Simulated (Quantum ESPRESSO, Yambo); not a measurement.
Two runs on Ti2CO2 (MXene monolayer).

The cell holds 5 atoms: 1 C, 2 Ti and 2 O. Cell: a = 3.029 Å, b = 3.029 Å, c = 18.000 Å, α = 90.0°, β = 90.0°, γ = 120.0°. Vacuum lies along c.

```xyz
5
Lattice="3.0291 0.0000 0.0000 -1.5146 2.6233 0.0000 0.0000 0.0000 18.0000" Properties=species:S:1:pos:R:3
C     0.0000    0.0000    9.0000
Ti    0.0000    1.7489   10.3068
Ti    1.5146    0.8744    7.6932
O     1.5146    0.8744   11.2105
O     0.0000    1.7489    6.7895
```

The structure was relaxed with PBE. The runs that relaxed it are not among those shown.

The first (Yambo, G0W0 on PBE, norm-conserving files, 6×6×1 mesh, 108 bands, screening to 129.3 eV, Godby-Needs plasmon pole) moved the gap on the mesh from 0.34 eV to 0.96 eV.

Q: What gap does the second give (Yambo, one-shot Hartree-Fock on PBE, norm-conserving files, 6×6×1 mesh, 108 bands, static)?

7.05 eV, that is +6.09 eV from the first. Without screening, exchange opens the gap far too much.

Wall times in the study that this comes from, which may hold more runs than are used here (Ti2CO2, 5 atoms, cutoff 76 Ry), all on 4 MPI ranks of Arm Neoverse V1, shared host:

| program | run | level | k-mesh | bands | screening cutoff | frequencies | wall time |
| --- | --- | --- | --- | --- | --- | --- | --- |
| Quantum ESPRESSO's pw.x | SCF | PBE | 12×12×1 | – | – | – | 41 s |
| Quantum ESPRESSO's pw.x | states at fixed density | PBE | 6×6×1 | 210 | – | – | 49 s |

Each time is that of one step. Some steps read the files of earlier runs, which need not all be listed here.

[Paths, hosts, dates, memory and timing lines, banners, echoed tables and standing remarks are left out of the program output.]

[Logs are printed without paths, hosts, clocks, repeated set-up lines and the standing remarks that a program may print on its own settings, such as how far it seeks lower states.]

[Runs of the session that timed out or met a known fault of the program may be left out.]

[Hosts, paths, dates, database ids (printed as entryN), source tags and the programs' standing remarks are cut or masked in the printed files.]

[This study's Quantum ESPRESSO runs used version 7.5.]
